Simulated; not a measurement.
# LiF (001) on BaMoO3(001): work function and capacitance, part 2 of 5

How does LiF (001) on BaMoO3(001) act as a gate dielectric or work-function layer?

Plane-wave DFT, PBE, built-in PAW.

So far, work function, upper face (eV): step 2 (the bare metal) 3.31.

### 3. Film on the metal, relaxed, 19 atoms, units 1

System of this step: 1 unit of LiF (001) on BaMoO3(001). The cell holds 19 atoms: 3 Ba, 9 O, 3 Mo, 2 Li and 2 F. Cell: a = 4.030 Å, b = 4.030 Å, c = 30.336 Å, α = 90.0°, β = 90.0°, γ = 90.0°. Regions: metal, 15 atoms (3 Ba, 9 O and 3 Mo); film, 4 atoms (2 Li and 2 F). Vacuum lies along c.

The structure is relaxed first, because levels and dipoles at a surface follow the positions of the outer atoms.

Input file input.yaml:

```yaml
crystal:
  lattice:
    - [4.0300000026, 0.0, 0.0]
    - [0.0, 4.0300000026, 0.0]
    - [0.0, 0.0, 30.3355446525]
  atoms:
    - { symbol: Ba, position: [0.0, 0.0, 0.2966816684] }
    - { symbol: O, position: [0.5, 0.5, 0.2966816684] }
    - { symbol: Mo, position: [0.5, 0.5, 0.3634023736] }
    - { symbol: O, position: [0.0, 0.5, 0.3634023736] }
    - { symbol: O, position: [0.5, 0.0, 0.3634023736] }
    - { symbol: Ba, position: [0.0, 0.0, 0.4301230787] }
    - { symbol: O, position: [0.5, 0.5, 0.4301230787] }
    - { symbol: Mo, position: [0.5, 0.5, 0.4968437839] }
    - { symbol: O, position: [0.0, 0.5, 0.4968437839] }
    - { symbol: O, position: [0.5, 0.0, 0.4968437839] }
    - { symbol: Ba, position: [0.0, 0.0, 0.563564489] }
    - { symbol: O, position: [0.5, 0.5, 0.563564489] }
    - { symbol: Mo, position: [0.5, 0.5, 0.6302851942] }
    - { symbol: O, position: [0.0, 0.5, 0.6302851942] }
    - { symbol: O, position: [0.5, 0.0, 0.6302851942] }
    - { symbol: Li, position: [0.5, 0.0, 0.7033183316] }
    - { symbol: Li, position: [0.0, 0.5, 0.7033183316] }
    - { symbol: F, position: [0.5, 0.5, 0.7033183316] }
    - { symbol: F, position: [0.0, 0.0, 0.7033183316] }
kpoints:
  mp_grid: { grid: [8, 8, 1] }
hamiltonian:
  xc: pbe
scf:
  occupations: { method: fermi_dirac, width: 0.1 }
  convergence: { dr2_threshold: 1.0e-09 }
efield:
  axis: 3
  dipole_correction: true
  ramp_position: 0.97
  ramp_width: 0.06
relax:
  f_tol: 0.01
  max_steps: 90
  constraints: [{ sites: [0, 1, 2, 3, 4, 5, 6] }]
output:
  write_potential: true
  write_density: true
  volumetric_format: npy
```

Run with:

```
dft run input.yaml --threads 4 --pin off --max-ram 8192MiB --backend cpu --events-out ev --progress --plain --runs-dir out
```

Numbers of over 12 decimals in the logs are rounded to 6 here.

The log of the run:

```text
[...]
Crystal: 19 atoms, lattice volume = 492.677 Å³
Basis set: ecut = 420 eV, 9653 PW (Γ), exchange–correlation on 54×54×432 points (8 copies of the dense FFT grid, shifted against one another)
Bands: 92, of which v1, the nominal top of the filled ones, is band 73 counted from 1 (72 counted from 0)
Symmetry: 8 space group operations
[...]
k-points: 15 of 64
[...]
SCF iter   1: F=—  HF=-39867.601198 eV  |F-HF|=—  |Δ(HF+E_count)|=         —  Δρ=1.14e-2  dr2=8.86e0  ethr=1.77e-3  p=-0.029 e·Å  D=-1.07e-2 V/Å  ΔV_dip=0.33 eV  dr2_dipole=3.44e0  V_vac-E_F(+/−)=1.96/1.63 eV  ⟨swp⟩=10.9  Hψ=7018  notcnv=0  defer=12
[...]
SCF iter  15: F=-39867.470821 eV  HF=-39867.470821 eV  |F-HF|=2.98e-10  |Δ(HF+E_count)|=   1.04e-9  Δρ=2.31e-7  dr2=2.44e-10  ethr=1.00e-12  p=-0.013 e·Å  D=-4.70e-3 V/Å  ΔV_dip=0.14 eV  dr2_dipole=1.91e-11  V_vac-E_F(+/−)=1.85/1.70 eV  ⟨swp⟩=8.1  Hψ=8633  notcnv=0
[...]
SCF 1 converged in 15 iterations: F = -39867.470821 eV  dr2 = 2.44e-10
[...]
relax step   1: F+E_penalty+E_count = -39867.47082088 eV  Δ(F+E_penalty+E_count) = +0.000e0 eV  max|allowed force component| = 1.760e0 eV/Å  Δτ_max = 0.0000 Å  (15 SCF iters, accepted)
[...]
SCF iter  12: F=-39867.659958 eV  HF=-39867.659958 eV  |F-HF|=3.57e-10  |Δ(HF+E_count)|=   6.45e-9  Δρ=2.26e-7  dr2=3.33e-10  ethr=1.00e-12  p=-0.127 e·Å  D=-4.67e-2 V/Å  ΔV_dip=1.42 eV  dr2_dipole=4.18e-12  V_vac-E_F(+/−)=3.10/1.68 eV  ⟨swp⟩=8.5  Hψ=9099  notcnv=0
[...]
SCF 2 converged in 12 iterations: F = -39867.659958 eV  dr2 = 3.33e-10
relax step   2: F+E_penalty+E_count = -39867.65995755 eV  Δ(F+E_penalty+E_count) = -1.891e-1 eV  max|allowed force component| = 6.097e-1 eV/Å  Δτ_max = 0.1948 Å  (12 SCF iters, accepted)
[...]
SCF iter  12: F=-39867.717073 eV  HF=-39867.717073 eV  |F-HF|=5.75e-10  |Δ(HF+E_count)|=   3.59e-9  Δρ=2.23e-7  dr2=4.23e-10  ethr=1.00e-12  p=-0.153 e·Å  D=-5.62e-2 V/Å  ΔV_dip=1.70 eV  dr2_dipole=1.44e-10  V_vac-E_F(+/−)=3.39/1.68 eV  ⟨swp⟩=8.0  Hψ=8605  notcnv=0
[...]
SCF 3 converged in 12 iterations: F = -39867.717073 eV  dr2 = 4.23e-10
relax step   3: F+E_penalty+E_count = -39867.71707298 eV  Δ(F+E_penalty+E_count) = -5.712e-2 eV  max|allowed force component| = 3.507e-1 eV/Å  Δτ_max = 0.0959 Å  (12 SCF iters, accepted)
[...]
relax step   4: F+E_penalty+E_count = -39867.73037571 eV  Δ(F+E_penalty+E_count) = -1.330e-2 eV  max|allowed force component| = 1.183e-1 eV/Å  Δτ_max = 0.0647 Å  (11 SCF iters, accepted)
[...]
relax step   5: F+E_penalty+E_count = -39867.73218127 eV  Δ(F+E_penalty+E_count) = -1.806e-3 eV  max|allowed force component| = 1.664e-2 eV/Å  Δτ_max = 0.0323 Å  (10 SCF iters, accepted)
SCF iter   1: F=—  HF=-39867.729871 eV  |F-HF|=—  |Δ(HF+E_count)|=         —  Δρ=1.10e-4  dr2=1.26e-4  ethr=6.38e-7  p=-0.142 e·Å  D=-5.23e-2 V/Å  ΔV_dip=1.59 eV  dr2_dipole=2.96e-5  V_vac-E_F(+/−)=3.27/1.68 eV  ⟨swp⟩=2.5  Hψ=2591  notcnv=0  defer=42
[...]
SCF iter   7: F=-39867.732233 eV  HF=-39867.732233 eV  |F-HF|=1.46e-10  |Δ(HF+E_count)|=  1.24e-10  Δρ=2.10e-7  dr2=3.32e-10  ethr=1.00e-12  p=-0.142 e·Å  D=-5.22e-2 V/Å  ΔV_dip=1.58 eV  dr2_dipole=6.67e-14  V_vac-E_F(+/−)=3.27/1.69 eV  ⟨swp⟩=8.2  Hψ=8979  notcnv=0
[...]
SCF 6 converged in 7 iterations: F = -39867.732233 eV  dr2 = 3.32e-10
relax step   6: F+E_penalty+E_count = -39867.73223335 eV  Δ(F+E_penalty+E_count) = -5.209e-5 eV  max|allowed force component| = 4.051e-3 eV/Å  Δτ_max = 0.0034 Å  (7 SCF iters, accepted)
NSCF: frozen V_eff on 15 k-points
[...]
SCF converged after 7 iterations
Free energy (F): -39867.732233 eV
[...]
Internal energy: -39867.554709 eV  (E = F + TS)
E sigma→0 (E₀):  -39867.643471 eV
Entropy (-TS):   -0.177525 eV (-9.343 meV/atom)
Fermi energy:    4.861504 eV
Dipole field:    D = -0.052154 V/Å  (p = -0.142000 e·Å, saw-weighted, corrected)
Work function:   Φ+ = 3.2686 eV   Φ− = 1.6857 eV
[...]
--- Forces (eV/Å), atoms counted from 1 ---
  atom   1  Ba     0.00000000    -0.00000000     0.29261227
  atom   2  O     -0.00000000     0.00000000    -0.16811371
  atom   3  Mo    -0.00000000     0.00000000    -0.23720664
  atom   4  O     -0.00000000     0.00000000    -0.20564093
  atom   5  O     -0.00000000    -0.00000000    -0.20564093
  atom   6  Ba     0.00000000    -0.00000000     0.14390033
  atom   7  O      0.00000000     0.00000000     0.38128671
  atom   8  Mo    -0.00000000     0.00000000    -0.00062961
  atom   9  O      0.00000000     0.00000000    -0.00062919
  atom  10  O     -0.00000000     0.00000000    -0.00062919
  atom  11  Ba     0.00000000     0.00000000     0.00167496
  atom  12  O     -0.00000000    -0.00000000    -0.00080717
  atom  13  Mo    -0.00000000     0.00000000    -0.00290352
  atom  14  O      0.00000000     0.00000000    -0.00405108
  atom  15  O     -0.00000000     0.00000000    -0.00405108
  atom  16  Li    -0.00000000    -0.00000000     0.00388909
  atom  17  Li     0.00000000     0.00000000     0.00388909
  atom  18  F      0.00000000    -0.00000000     0.00325326
  atom  19  F     -0.00000000     0.00000000    -0.00007219
  max |Σ_I F_I| component: 1.30e-4 eV/Å
--- Band table (eV; the first three rows and the last of 15) ---
  k-point 0: bands = [... 69 lower, 1.4369, 3.0353, 3.1271, 3.3871, 3.4155, 3.4155, 4.3808, 4.3808, ... 15 higher]
  k-point 1: bands = [... 69 lower, 1.5007, 3.4026, 3.4974, 3.5647, 3.7268, 3.8404, 4.3927, 4.4877, ... 15 higher]
  k-point 2: bands = [... 69 lower, 1.5519, 3.4542, 4.3530, 4.3668, 4.4798, 4.5004, 4.7076, 4.9192, ... 15 higher]
  k-point 14: bands = [... 69 lower, 2.1240, 5.6688, 5.6688, 6.0151, 6.0151, 6.3027, 6.3798, 6.3798, ... 15 higher]
--- Relaxed structure (6 steps of the walk, 6 accepted, 0 SCFs on fresh bases) ---
  F+E_penalty+E_count = -39867.73223335 eV   max|allowed force component| = 4.051e-3 eV/Å
  atoms:
    - { symbol: Ba, position: [0.0, 0.0, 0.296682] }
    - { symbol: O, position: [0.5, 0.5, 0.296682] }
    - { symbol: Mo, position: [0.5, 0.5, 0.363402] }
    - { symbol: O, position: [0.0, 0.5, 0.363402] }
    - { symbol: O, position: [0.5, 0.0, 0.363402] }
    - { symbol: Ba, position: [0.0, 0.0, 0.430123] }
    - { symbol: O, position: [0.5, 0.5, 0.430123] }
    - { symbol: Mo, position: [0.5, 0.5, 0.496416] }
    - { symbol: O, position: [-3.0896115779976043e-19, 0.5, 0.496633] }
    - { symbol: O, position: [0.5, 0, 0.496633] }
    - { symbol: Ba, position: [3.69655472786766e-18, 0.0, 0.566092] }
    - { symbol: O, position: [0.5, 0.5, 0.562990] }
    - { symbol: Mo, position: [0.5, 0.5, 0.628518] }
    - { symbol: O, position: [1.2472457389943404e-18, 0.5, 0.631138] }
    - { symbol: O, position: [0.5, 0, 0.631138] }
    - { symbol: Li, position: [0.5, 0.0, 0.703712] }
    - { symbol: Li, position: [5.753650353085532e-19, 0.5, 0.703712] }
    - { symbol: F, position: [0.5, 0.5, 0.700631] }
    - { symbol: F, position: [1.800016387504924e-17, 0, 0.715626] }
```

The job ended after 4.3 min (4 threads of Intel Xeon at 2.50GHz (Skylake/Cascade Lake), shared host; peak memory 1.5 GiB).

Relaxation path:

```tsv
step	energy less that of the first step (eV)	largest force component (eV/Å)
1	0.0000	1.7604
2	-0.1891	0.6097
3	-0.2463	0.3507
4	-0.2596	0.1183
5	-0.2614	0.0166
6	-0.2614	0.0041
```

Forces are held to the 8 operations that the run works with; a distortion that breaks them can't arise in this run.

The atoms that moved most (Å):

```tsv
atom	dx	dy	dz	length
F19	0.000	0.000	0.373	0.373
F18	0.000	0.000	-0.082	0.082
Ba11	0.000	0.000	0.077	0.077
Mo13	0.000	0.000	-0.054	0.054
O15	0.000	0.000	0.026	0.026
O14	0.000	0.000	0.026	0.026
O12	0.000	0.000	-0.017	0.017
Mo8	0.000	0.000	-0.013	0.013
```

Numbers from this step:

- energy at zero smearing: -39867.6435 eV
- work function, upper face: 3.269 eV
- work function, lower face: 1.686 eV
- dipole along the normal: -0.1420 e·Å
- step between the vacuum levels: 1.583 eV

Running mean over 4.048 and then 2.015 Å of the planar mean; the ramp of the sawtooth is left out. The electron's electrostatic potential energy less the Fermi level by z:

```tsv
z (Å)	electron's electrostatic potential energy less the Fermi level (eV)
3.5	1.63
4.0	1.59
4.5	1.53
5.0	1.42
5.5	1.21
6.0	0.708
6.5	-0.161
7.0	-1.26
7.5	-2.40
8.0	-3.58
8.5	-4.87
9.0	-6.18
9.5	-7.38
10.0	-8.26
10.5	-8.63
11.0	-8.70
11.5	-8.71
12.0	-8.71
12.5	-8.70
13.0	-8.68
13.5	-8.64
14.0	-8.58
14.5	-8.51
15.0	-8.48
15.5	-8.49
16.0	-8.53
16.5	-8.56
17.0	-8.55
17.5	-8.42
18.0	-8.11
18.5	-7.65
19.0	-7.18
19.5	-6.71
20.0	-6.12
20.5	-5.16
21.0	-3.80
21.5	-2.40
22.0	-1.18
22.5	-0.257
23.0	0.597
23.5	1.50
24.0	2.35
24.5	2.95
25.0	3.20
25.5	3.26
26.0	3.27
26.5	3.27
27.0	3.26
```

The relaxation took 6 steps and lowered the energy by 0.26 eV; the largest force on the free atoms ends at 0.0041 eV/Å.

The work function is now 3.27 eV, -0.05 eV from the bare metal.

### 4. Single point, 19 atoms, units 1, field 0.1 V/Å

A sawtooth potential applies the field, turning back in the middle of the vacuum. With the dipole correction the typed value is the field outside the slab. The induced dipole is small, so the SCF threshold is tight.

Input file input.yaml:

```yaml
crystal:
  lattice:
    - [4.0300000026, 0.0, 0.0]
    - [0.0, 4.0300000026, 0.0]
    - [0.0, 0.0, 30.3355446525]
  atoms:
    - { symbol: Ba, position: [0.0, 0.0, 0.2966816684] }
    - { symbol: O, position: [0.5, 0.5, 0.2966816684] }
    - { symbol: Mo, position: [0.5, 0.5, 0.3634023736] }
    - { symbol: O, position: [0.0, 0.5, 0.3634023736] }
    - { symbol: O, position: [0.5, 0.0, 0.3634023736] }
    - { symbol: Ba, position: [0.0, 0.0, 0.4301230787] }
    - { symbol: O, position: [0.5, 0.5, 0.4301230787] }
    - { symbol: Mo, position: [0.5, 0.5, 0.4964156656] }
    - { symbol: O, position: [0.0, 0.5, 0.496632528] }
    - { symbol: O, position: [0.5, 0.0, 0.496632528] }
    - { symbol: Ba, position: [0.0, 0.0, 0.5660920527] }
    - { symbol: O, position: [0.5, 0.5, 0.562989958] }
    - { symbol: Mo, position: [0.5, 0.5, 0.6285184547] }
    - { symbol: O, position: [0.0, 0.5, 0.6311380135] }
    - { symbol: O, position: [0.5, 0.0, 0.6311380135] }
    - { symbol: Li, position: [0.5, 0.0, 0.7037117444] }
    - { symbol: Li, position: [0.0, 0.5, 0.7037117444] }
    - { symbol: F, position: [0.5, 0.5, 0.7006307876] }
    - { symbol: F, position: [0.0, 0.0, 0.7156261599] }
kpoints:
  mp_grid: { grid: [8, 8, 1] }
hamiltonian:
  xc: pbe
scf:
  occupations: { method: fermi_dirac, width: 0.1 }
  convergence: { dr2_threshold: 1.0e-10 }
efield:
  axis: 3
  dipole_correction: true
  ramp_position: 0.97
  ramp_width: 0.06
  amplitude: 0.1
output:
  write_potential: true
  write_density: true
  volumetric_format: npy
```

The log of the run:

```text
[...]
Crystal: 19 atoms, lattice volume = 492.677 Å³
Basis set: ecut = 420 eV, 9653 PW (Γ)
Bands: 92, of which v1, the nominal top of the filled ones, is band 73 counted from 1 (72 counted from 0)
Symmetry: 8 space group operations
[...]
k-points: 15 of 64
[...]
SCF iter   1: F=—  HF=-39892.072745 eV  |F-HF|=—  |Δ(HF+E_count)|=         —  Δρ=1.23e-1  dr2=9.16e1  ethr=3.10e-3  p=0.143 e·Å  D=5.27e-2 V/Å  ΔV_dip=-1.60 eV  dr2_dipole=1.96e-1  V_vac-E_F(+/−)=6.41/5.23 eV  ⟨swp⟩=11.9  Hψ=7915  notcnv=0  defer=1
[...]
SCF iter  27: F=-39867.724458 eV  HF=-39867.724458 eV  |F-HF|=0.00e0  |Δ(HF+E_count)|=  5.02e-10  Δρ=7.73e-8  dr2=4.52e-11  ethr=1.00e-12  p=0.016 e·Å  D=6.05e-3 V/Å  ΔV_dip=-0.18 eV  dr2_dipole=5.64e-12  V_vac-E_F(+/−)=4.02/1.42 eV  ⟨swp⟩=19.9  Hψ=7572  notcnv=0
[...]
SCF 1 converged in 27 iterations: F = -39867.724458 eV  dr2 = 4.52e-11
[...]
SCF converged after 27 iterations
Free energy (F): -39867.724458 eV
[...]
Internal energy: -39867.545445 eV  (E = F + TS)
E sigma→0 (E₀):  -39867.634952 eV
Entropy (-TS):   -0.179012 eV (-9.422 meV/atom)
Fermi energy:    4.731313 eV
Dipole field:    D = 0.006052 V/Å  (p = 0.016478 e·Å, saw-weighted, corrected)
Work function:   not extracted (applied field tilts the vacuum); planar V_es + V_field profile in the machine report
[...]
--- Band table (eV; the first three rows and the last of 15) ---
  k-point 0: bands = [... 69 lower, 1.3147, 2.9064, 2.9985, 3.2585, 3.2893, 3.2893, 4.2551, 4.2551, ... 15 higher]
  k-point 1: bands = [... 69 lower, 1.3816, 3.2756, 3.3691, 3.4362, 3.6004, 3.7125, 4.2669, 4.3621, ... 15 higher]
  k-point 2: bands = [... 69 lower, 1.4330, 3.3276, 4.2259, 4.2382, 4.3530, 4.3728, 4.5800, 4.7934, ... 15 higher]
  k-point 14: bands = [... 69 lower, 2.0022, 5.5412, 5.5412, 5.8883, 5.8883, 6.1748, 6.2533, 6.2533, ... 15 higher]
```

The job ended after 2 min (4 threads; peak memory 1.7 GiB; 7 min of CPU time).

Numbers from this step:

```yaml
energy_at_zero_smearing: -39867.6350 eV
dipole_along_the_normal: 0.01648 e·Å
```

The dipole is 0.0165 e·Å.

### 5. Atoms held, 19 atoms, units 1, field -0.1 V/Å

Changes to input.yaml since step 4:

```diff
@@ -37,3 +37,3 @@
   ramp_width: 0.06
-  amplitude: 0.1
+  amplitude: -0.1
 output:
```

The log of the run:

```text
[...]
Crystal: 19 atoms, lattice volume = 492.677 Å³
Basis set: ecut = 420 eV, 9653 PW (Γ)
Bands: 92, of which v1, the nominal top of the filled ones, is band 73 counted from 1 (72 counted from 0)
Symmetry: 8 space group operations
[...]
k-points: 15 of 64
[...]
SCF iter   1: F=—  HF=-39892.082293 eV  |F-HF|=—  |Δ(HF+E_count)|=         —  Δρ=1.23e-1  dr2=9.17e1  ethr=3.10e-3  p=-0.143 e·Å  D=-5.27e-2 V/Å  ΔV_dip=1.60 eV  dr2_dipole=3.03e-1  V_vac-E_F(+/−)=5.20/6.39 eV  ⟨swp⟩=12.3  Hψ=8037  notcnv=0
[...]
SCF iter  31: F=-39867.752762 eV  HF=-39867.752762 eV  |F-HF|=1.38e-10  |Δ(HF+E_count)|=  4.37e-11  Δρ=8.81e-8  dr2=5.26e-11  ethr=1.00e-12  p=-0.298 e·Å  D=-1.09e-1 V/Å  ΔV_dip=3.32 eV  dr2_dipole=5.66e-12  V_vac-E_F(+/−)=2.45/1.92 eV  ⟨swp⟩=21.2  Hψ=7555  notcnv=0
[...]
SCF 1 converged in 31 iterations: F = -39867.752762 eV  dr2 = 5.26e-11
[...]
SCF converged after 31 iterations
Free energy (F): -39867.752762 eV
[...]
Internal energy: -39867.577187 eV  (E = F + TS)
E sigma→0 (E₀):  -39867.664975 eV
Entropy (-TS):   -0.175575 eV (-9.241 meV/atom)
Fermi energy:    4.988593 eV
Dipole field:    D = -0.109484 V/Å  (p = -0.298093 e·Å, saw-weighted, corrected)
Work function:   not extracted (applied field tilts the vacuum); planar V_es + V_field profile in the machine report
[...]
--- Band table (eV; the first three rows and the last of 15) ---
  k-point 0: bands = [... 69 lower, 1.5547, 3.1611, 3.2526, 3.5128, 3.5384, 3.5384, 4.5029, 4.5029, ... 15 higher]
  k-point 1: bands = [... 69 lower, 1.6147, 3.5262, 3.6224, 3.6901, 3.8499, 3.9653, 4.5149, 4.6098, ... 15 higher]
  k-point 2: bands = [... 69 lower, 1.6656, 3.5775, 4.4766, 4.4922, 4.6032, 4.6246, 4.8321, 5.0415, ... 15 higher]
  k-point 14: bands = [... 69 lower, 2.2421, 5.7930, 5.7930, 6.1384, 6.1384, 6.4276, 6.5028, 6.5028, ... 15 higher]
```

It took 2.2 min on 4 threads; peak memory 1.7 GiB.

Numbers from this step:

* energy at zero smearing: -39867.6650 eV
* dipole along the normal: -0.2981 e·Å

The dipole is -0.298 e·Å.

(Continued in part 3 of 5.)

[Logs are printed without paths, hosts, clocks, repeated set-up lines and the standing remarks that a program may print on its own settings, such as how far it seeks lower states.]

[Hosts, paths, dates, database ids (printed as entryN), source tags and the programs' standing remarks are cut or masked in the printed files.]

[Maps of the electrostatic potential energy from the program leave out the sawtooth potential of an applied field or a dipole correction, so their vacuum need not be flat; planar profiles and work functions include it.]
